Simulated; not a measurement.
# SiSn2 (model cell, started as antifluorite): phonon inputs changed

Which inputs matter for the phonons of SiSn2 (model cell, started as antifluorite), and which break the run?

Program: an electronic-structure code. Level of theory: DFT PBE, scalar-relativistic, plane waves, PAW. Results are calculated unless marked as measured.

This is a report of a sequence of runs, with most program output left out.

The structure was built from a prototype and need not be the compound's stable phase.

## 1. Set-up

The structure is cubic, space group Fm-3m (No. 225). The conventional cell has a = 6.822 Å, b = 6.822 Å, c = 6.822 Å, α = 90.00°, β = 90.00°, γ = 90.00°. Nearest to Si lie 8 Sn at 2.95 Å. Nearest to Sn lie 4 Si at 2.95 Å. Farther neighbours are not listed.

## 2. Modes at Γ

The cell comes from relaxations at this level that are not shown. The zone centre comes first: it holds the modes that light can see, as far as symmetry allows. No field response is asked, since the mesh shows no gap.

File input.yaml:

```yaml
crystal:
  lattice:
    - [0.0, 3.4108900824, 3.4108900824]
    - [3.4108900824, 0.0, 3.4108900824]
    - [3.4108900824, 3.4108900824, 0.0]
  atoms:
    - { symbol: Si, position: [0.0, 0.0, 0.0] }
    - { symbol: Sn, position: [0.25, 0.25, 0.25] }
    - { symbol: Sn, position: [0.75, 0.75, 0.75] }
kpoints:
  mp_grid: { grid: [12, 12, 12] }
hamiltonian:
  xc: pbe
scf:
  occupations: { method: methfessel_paxton, width: 0.2 }
output:
  eigenvalues: true
phonons:
  method: dfpt
```

Started as:

```sh
$ dft run input.yaml --threads 4 --pin off --max-ram 7168MiB --backend cpu --events-out ev --progress --plain --runs-dir out
```

The job ended after 20 s (4 threads of Arm Neoverse V2, shared host; peak memory 1.1 GiB).

This step gave:

| Quantity | Value |
| --- | --- |
| volume per atom | 26.46 Å³ |
| gap on the k-mesh | 0 eV |
| sum-rule residual before enforcement | 1.72e-5 eV/Å² |
| point group | m-3m |
| highest optical mode at the zone centre (no LO-TO term) | 178.0 cm⁻¹ |
| lowest optical zone-centre mode | 96.84 cm⁻¹ |

Patterns of degenerate modes are one choice out of their space. The modes at Γ (shares of kinetic energy by element, %):

| mode | frequency (cm⁻¹) | symmetry | Si % | Sn % |
| --- | --- | --- | --- | --- |
| 1 | 0.0 | acoustic | 11 | 89 |
| 2 | 0.0 | acoustic | 11 | 89 |
| 3 | 0.0 | acoustic | 11 | 89 |
| 4 | 96.8 | T2g | 0 | 100 |
| 5 | 96.8 | T2g | 0 | 100 |
| 6 | 96.8 | T2g | 0 | 100 |
| 7 | 178.0 | T1u | 89 | 11 |
| 8 | 178.0 | T1u | 89 | 11 |
| 9 | 178.0 | T1u | 89 | 11 |

Displacements in mode 4 (96.8 cm⁻¹), the largest set to 1:
```
Si1  0.00  0.00  0.00
Sn2  0.20  1.00 -0.67
Sn3 -0.20 -1.00  0.67
```

Displacements in mode 8 (178.0 cm⁻¹), the largest set to 1:
```
Si1  0.00  0.93  1.00
Sn2  0.00 -0.11 -0.12
Sn3  0.00 -0.11 -0.12
```

Before it was imposed, the acoustic sum rule was missed by 1.7e-5 eV/Å². Small misses are needed for a sound result but don't prove that mesh and cutoff are converged. The lowest optical mode is real, 96.8 cm⁻¹.

## 3. Phonons on a q mesh

Stability and thermal properties need the whole zone. Linear response on a 4×4×4 q mesh gives force constants as far as a supercell of that size would.

Changes to input.yaml since step 2:

```diff
@@ -19 +19,8 @@
   method: dfpt
+  qmesh: [4, 4, 4]
+  temperatures: { t_max: 1000, t_step: 50 }
+  qpath:
+    path:
+      - [[0.0, 0.0, 0.0], [0.5, 0.0, 0.5], [0.625, 0.25, 0.625]]
+      - [[0.375, 0.375, 0.75], [0.0, 0.0, 0.0], [0.5, 0.5, 0.5], [0.5, 0.25, 0.75], [0.5, 0.0, 0.5]]
+    npoints: 10
```

Wall time 15 min (4 threads); peak memory 5.2 GiB.

This step gave:

```
sum-rule residual before enforcement                    : 8.85e-6 eV/Å²
lowest frequency on the path                            : -17.37 cm⁻¹
highest frequency on the path or at a solved wavevector : 178.0 cm⁻¹
lowest mode on the q mesh (acoustic modes at Γ apart)   : -17.64 cm⁻¹
```

Frequencies (cm⁻¹) solved at each irreducible wavevector; negative means imaginary. Frequencies by wavevector, by row:

| q in reciprocal lattice units | star | mode 1 | mode 2 | mode 3 | mode 4 | mode 5 | mode 6 | mode 7 | mode 8 | mode 9 |
| --- | --- | --- | --- | --- | --- | --- | --- | --- | --- | --- |
| 0 0 0 | 1 | 0 | 0 | 0 | 96.8 | 96.8 | 96.8 | 178 | 178 | 178 |
| 0 0 0.25 | 8 | 21.1 | 21.1 | 58.1 | 75 | 89.2 | 89.2 | 167.5 | 167.5 | 170.1 |
| 0 0 -0.5 | 4 | 34.2 | 34.2 | 54.3 | 79.8 | 79.8 | 85.3 | 151.9 | 157.9 | 157.9 |
| 0 0.25 0.25 | 6 | -10.8 | -10.8 | 71.5 | 78.8 | 78.8 | 80.6 | 155.6 | 155.6 | 157.7 |
| 0 0.25 -0.5 | 24 | 18.7 | 34 | 48.8 | 66.2 | 69.2 | 88.2 | 155.6 | 163.2 | 168.1 |
| 0 0.25 -0.25 | 12 | -17.6 | 25.5 | 53.9 | 68 | 81.6 | 85.7 | 156.3 | 165.4 | 170.8 |
| 0 -0.5 -0.5 | 3 | 50.5 | 53.6 | 53.6 | 54.4 | 54.4 | 94.4 | 153.9 | 153.9 | 160.4 |
| 0.25 -0.5 -0.25 | 6 | 30.1 | 40.8 | 44.6 | 44.6 | 54.4 | 94.8 | 159.2 | 162.4 | 162.4 |

Symmetry leaves 8 wavevectors to solve. The lowest mode among them, the acoustic zeros apart, lies at q = (0, 0.25, -0.25) and is imaginary, 17.6i cm⁻¹, so the energy falls along it.

## 4. Test: Raman on, field off

The change under test: Raman on, field off. Against the base run the input also has no q mesh and a cap on SCF iterations.

input.yaml, the sections that differ from step 3:

```yaml
scf:
  occupations: { method: methfessel_paxton, width: 0.2 }
  max_iter: 80
phonons:
  method: dfpt
  raman: true
  dielectric: false
# crystal, kpoints, hamiltonian, output: as in step 3
```

Wall time 0.02 s (4 threads); peak memory 0.03 GiB.

The input was rejected at the start.

The program's message: “Error: invalid value for `phonons.raman`: set without dielectric: true under method: dfpt — Raman tensors are formed of the response to a field; remove raman, or set dielectric: true”

The fault put into the input: Raman tensors without the field response.

## 5. Test: a typed displacement of 0.0005 Å

The change under test: a typed displacement of 0.0005 Å. A short step drowns in force noise and a long one picks up anharmonic terms. Against the base run the input also has finite displacements, to which this key belongs, in place of linear response, in a 2×2×2 supercell.

input.yaml, the sections that differ from step 4:

```yaml
scf:
  occupations: { method: methfessel_paxton, width: 0.2 }
phonons:
  method: fd
  supercell: [2, 2, 2]
  temperatures: { t_max: 1000, t_step: 50 }
  qpath:
    path:
      - [[0.0, 0.0, 0.0], [0.5, 0.0, 0.5], [0.625, 0.25, 0.625]]
      - [[0.375, 0.375, 0.75], [0.0, 0.0, 0.0], [0.5, 0.5, 0.5], [0.5, 0.25, 0.75], [0.5, 0.0, 0.5]]
    npoints: 10
  amplitude: 0.0005
# crystal, kpoints, hamiltonian, output: as in step 4
```

Wall time 3.4 min (4 threads); peak memory 4.5 GiB; 13 min of CPU time.

Numbers from this step:

```yaml
atoms_in_the_supercell: 24
sum_rule_residual_before_enforcement: 8.36e-5 eV/Å²
lowest_frequency_on_the_path: 0 cm⁻¹
highest_frequency_on_the_path_or_at_a_solved_wavevector: 178 cm⁻¹
mean_frequency: 93.7 cm⁻¹
debye_temperature_second_moment: 196 K
logarithmic_mean_frequency: 80.6 cm⁻¹
zero_point_energy_per_atom: 17.43 meV
heat_capacity_at_300_k: 24.42 J/(mol atoms K)
vibrational_entropy_at_300_k: 48.91 J/(mol atoms K)
```

Patterns of degenerate modes are one choice out of their space. Modes at Γ, with each element's share of the kinetic energy:

(Unchanged from step 2.)

With finite displacements and a typed displacement of 0.0005 Å in place of linear response, the modes at Γ move by less than 0.1 cm⁻¹.

## 6. Test: Gaussian smearing 0.01 eV

The change under test: Gaussian smearing 0.01 eV. Smearing changes how the states near the Fermi level or the gap screen a displacement. Against the base run the input also has a 2×2×2 q mesh.

Changes to input.yaml since step 5:

```diff
@@ -14,3 +14,3 @@
 scf:
-  occupations: { method: methfessel_paxton, width: 0.2 }
+  occupations: { method: gaussian, width: 0.01 }
 output:
@@ -18,4 +18,4 @@
 phonons:
-  method: fd
-  supercell: [2, 2, 2]
+  method: dfpt
+  qmesh: [2, 2, 2]
   temperatures: { t_max: 1000, t_step: 50 }
@@ -26,2 +26 @@
     npoints: 10
-  amplitude: 0.0005
```

Run time: 96 s. Hardware: 4 threads; peak memory 2 GiB; 6.2 min of CPU time.

Numbers from this step:

```yaml
sum_rule_residual_before_enforcement: 4.66e-5 eV/Å²
highest_frequency_on_the_path_or_at_a_solved_wavevector: 176.6 cm⁻¹
mean_frequency: 92.3 cm⁻¹
debye_temperature_second_moment: 195 K
logarithmic_mean_frequency: 78.3 cm⁻¹
highest_optical_mode_at_the_zone_centre_no_lo_to_term: 176.6 cm⁻¹
lowest_optical_zone_centre_mode: 108 cm⁻¹
lowest_mode_on_the_q_mesh_acoustic_modes_at_gamma_apart: 34.54 cm⁻¹
zero_point_energy_per_atom: 17.17 meV
heat_capacity_at_300_k: 24.43 J/(mol atoms K)
vibrational_entropy_at_300_k: 49.64 J/(mol atoms K)
edges_of_the_widest_gap_between_branches_on_path_and_mesh: 108, 147.3 cm⁻¹
```

Frequencies (cm⁻¹) solved at each irreducible wavevector; negative means imaginary. Frequencies by wavevector, by row:

| q in reciprocal lattice units | star | mode 1 | mode 2 | mode 3 | mode 4 | mode 5 | mode 6 | mode 7 | mode 8 | mode 9 |
| --- | --- | --- | --- | --- | --- | --- | --- | --- | --- | --- |
| 0 0 0 | 1 | 0 | 0 | 0 | 108 | 108 | 108 | 176.6 | 176.6 | 176.6 |
| 0 0 -0.5 | 4 | 34.5 | 34.5 | 49.9 | 81.7 | 81.7 | 84.4 | 147.3 | 153.8 | 153.8 |
| 0 -0.5 -0.5 | 3 | 43.1 | 43.1 | 49.8 | 51.1 | 51.1 | 91.2 | 153.1 | 153.1 | 167.2 |

Patterns of degenerate modes are one choice out of their space. The modes at Γ (shares of kinetic energy by element, %):

| mode | frequency (cm⁻¹) | symmetry | Si % | Sn % |
| --- | --- | --- | --- | --- |
| 1 | 0.0 | acoustic | 11 | 89 |
| 2 | 0.0 | acoustic | 11 | 89 |
| 3 | 0.0 | acoustic | 11 | 89 |
| 4 | 108.0 | T2g | 0 | 100 |
| 5 | 108.0 | T2g | 0 | 100 |
| 6 | 108.0 | T2g | 0 | 100 |
| 7 | 176.6 | T1u | 89 | 11 |
| 8 | 176.6 | T1u | 89 | 11 |
| 9 | 176.6 | T1u | 89 | 11 |

Displacements in mode 4 (108.0 cm⁻¹), the largest set to 1:
```
Si1  0.00  0.00  0.00
Sn2  0.05 -0.04 -1.00
Sn3 -0.05  0.04  1.00
```

Displacements in mode 9 (176.6 cm⁻¹), the largest set to 1:
```
Si1  0.00  1.00  0.35
Sn2  0.00 -0.12 -0.04
Sn3  0.00 -0.12 -0.04
```

With Gaussian smearing 0.01 eV the modes at Γ move by up to 11.2 cm⁻¹.

## 7. Summary of results

| Quantity | Value |
| --- | --- |
| highest optical mode at the zone centre (no LO-TO term), base | 178 cm⁻¹ |
| lowest optical zone-centre mode, base | 96.8 cm⁻¹ |
| highest optical mode at the zone centre (no LO-TO term), a typed displacement of 0.0005 Å | 178 cm⁻¹ |
| lowest optical zone-centre mode, a typed displacement of 0.0005 Å | 96.8 cm⁻¹ |
| highest optical mode at the zone centre (no LO-TO term), Gaussian smearing 0.01 eV | 177 cm⁻¹ |
| lowest optical zone-centre mode, Gaussian smearing 0.01 eV | 108 cm⁻¹ |

Of the tests that ran, the largest move (11.2 cm⁻¹) comes with Gaussian smearing 0.01 eV. With Raman on, field off the run was refused at the start: Raman tensors without the field response. With finite displacements and a typed displacement of 0.0005 Å in place of linear response, the modes at Γ move by less than 0.1 cm⁻¹. With Gaussian smearing 0.01 eV the modes at Γ move by up to 11.2 cm⁻¹. The base run itself has imaginary modes: it ran to its end, but the structure is not a minimum. With no gap, or one that is small against the smearing, the frequencies hang on the k mesh and the smearing, most of all near Kohn anomalies. Spin-orbit coupling is left out, which can matter for the heavy elements here. The starting cell was built on a prototype and not taken from a measurement, so the phase need not exist. These are harmonic frequencies at zero temperature: anharmonic shifts, linewidths and thermal expansion are left out.

[Logs are printed without paths, hosts, clocks, repeated set-up lines and the standing remarks that a program may print on its own settings, such as how far it seeks lower states.]

[Hosts, paths, dates, database ids (printed as entryN), source tags and the programs' standing remarks are cut or masked in the printed files.]
